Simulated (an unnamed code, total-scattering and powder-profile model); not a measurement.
## Reading a pair distribution function

The sample is crystalline InNi3P. G(r) = 4πr[ρ(r) − ρ₀] is calculated in real space: each pair gives a Gaussian of variance (Ui + Uj)(1 − δ₂/r² + Qbroad²r²) and weight bi bj/⟨b⟩², damped by exp(−(Qdamp r)²/2) and cut at Qmax. Settings: neutron weights (absorption by In left out), Uiso In 0.0069, Ni 0.0072, P 0.0095 Å², Qmax 40 Å⁻¹, Qdamp 0.02 Å⁻¹, Qbroad 0.01 Å⁻¹, δ₂ 2 Å², r up to 20.0 Å.

r (Å), G (Å⁻²) and a bar:
```
     0.90      -0.76 #########
     1.10      -0.93 #########
     1.20      -1.01 #########
     1.40      -1.18 ########
     1.50      -1.26 ########
     1.70      -1.43 ########
     1.80      -1.49 ########
     2.00       0.46 ###########
     2.20       0.52 ###########
     2.30      -1.45 ########
     2.50      -2.10 #######
     2.60      -2.16 #######
     2.80       1.10 ############
     3.00      11.16 #############################
     3.10       4.44 #################
     3.30      -2.64 ######
     3.40      -2.74 ######
     3.60      -2.13 #######
     3.70      -2.25 #######
     3.90      -3.04 #####
     4.10       0.08 ##########
     4.20       2.04 ##############
     4.40      -2.07 #######
     4.50      -2.22 #######
     4.70       1.45 #############
     4.80       0.14 ##########
     5.00       2.08 ##############
     5.20       9.33 ##########################
     5.30       2.26 ##############
     5.50      -4.43 ###
     5.60      -4.59 ###
     5.80      -1.57 ########
     6.00       2.23 ##############
     6.10      -0.46 #########
     6.30      -0.18 ##########
     6.40      -0.42 ##########
     6.60       4.90 ##################
     6.70       4.98 ##################
     6.90      -3.33 #####
     7.10      -3.89 ####
     7.20      -2.61 ######
     7.40      -2.40 ######
     7.50      -2.73 ######
     7.70       2.06 ##############
     7.90      11.88 ##############################
     8.00       4.03 #################
     8.20      -5.89 #
     8.30      -5.18 ##
     8.50      -2.82 ######
     8.60      -1.40 ########
     8.80       3.06 ###############
     9.00       3.48 ################
     9.10      -1.96 #######
     9.30      -0.79 #########
     9.40       2.55 ##############
     9.60       0.05 ##########
     9.70      -0.34 ##########
     9.90      -0.31 ##########
    10.10      -5.30 #
    10.20      -2.56 ######
    10.40       0.07 ##########
    10.50      -0.32 ##########
    10.70      12.05 ##############################
    10.90      -0.37 ##########
    11.00      -6.20 
    11.20      -5.08 ##
    11.30      -1.14 ########
    11.50       5.45 ###################
    11.60       1.74 #############
    11.80      -5.93
```

**Question.** Assign the peaks at low r and give the coordination.

| maximum (Å) | G (Å⁻²) | heaviest pairs near it |
| --- | --- | --- |
| 2.10 | 2.1 | Ni–P 2.105 Å, 2 per Ni on average |
| 2.98 | 11.5 | Ni–Ni 2.976 Å, 8 per Ni on average; In–Ni 2.976 Å, 12 per In on average |
| 4.21 | 2.0 | Ni–Ni 4.209 Å, 6 per Ni on average |

Weights bi bj/⟨b⟩² an atom pair: In–In 0.26, In–Ni 0.65, In–P 0.32, Ni–Ni 1.65, Ni–P 0.82, P–P 0.41.

Below the shortest distance G follows −4πρ₀r with ρ₀ = 0.0670 Å⁻³, a slope of -0.843 Å⁻³. The cut at Qmax adds ripples of period 2π/Qmax = 0.16 Å.

The structure:

Space group Pm-3m (no. 221), a = 4.2092 Å.

```
site  atom    x    y    z
  1a    In    0    0    0
  3c    Ni    0  1/2  1/2
  1b     P  1/2  1/2  1/2
```

A made-up structure: cell and coordinates come from a PBE relaxation of a made-up starting structure.

Measured cost: 15 s on 4 threads of Arm Neoverse V2, shared host (unnamed code, cell relaxation, PBE, spin-polarised, InNi3P, 5 atoms, k-mesh 7×7×7, cutoff 420 eV).

[Logs are printed without paths, hosts, clocks, repeated set-up lines and the standing remarks that a program may print on its own settings, such as how far it seeks lower states.]

[A formula made up here can match a known compound.]
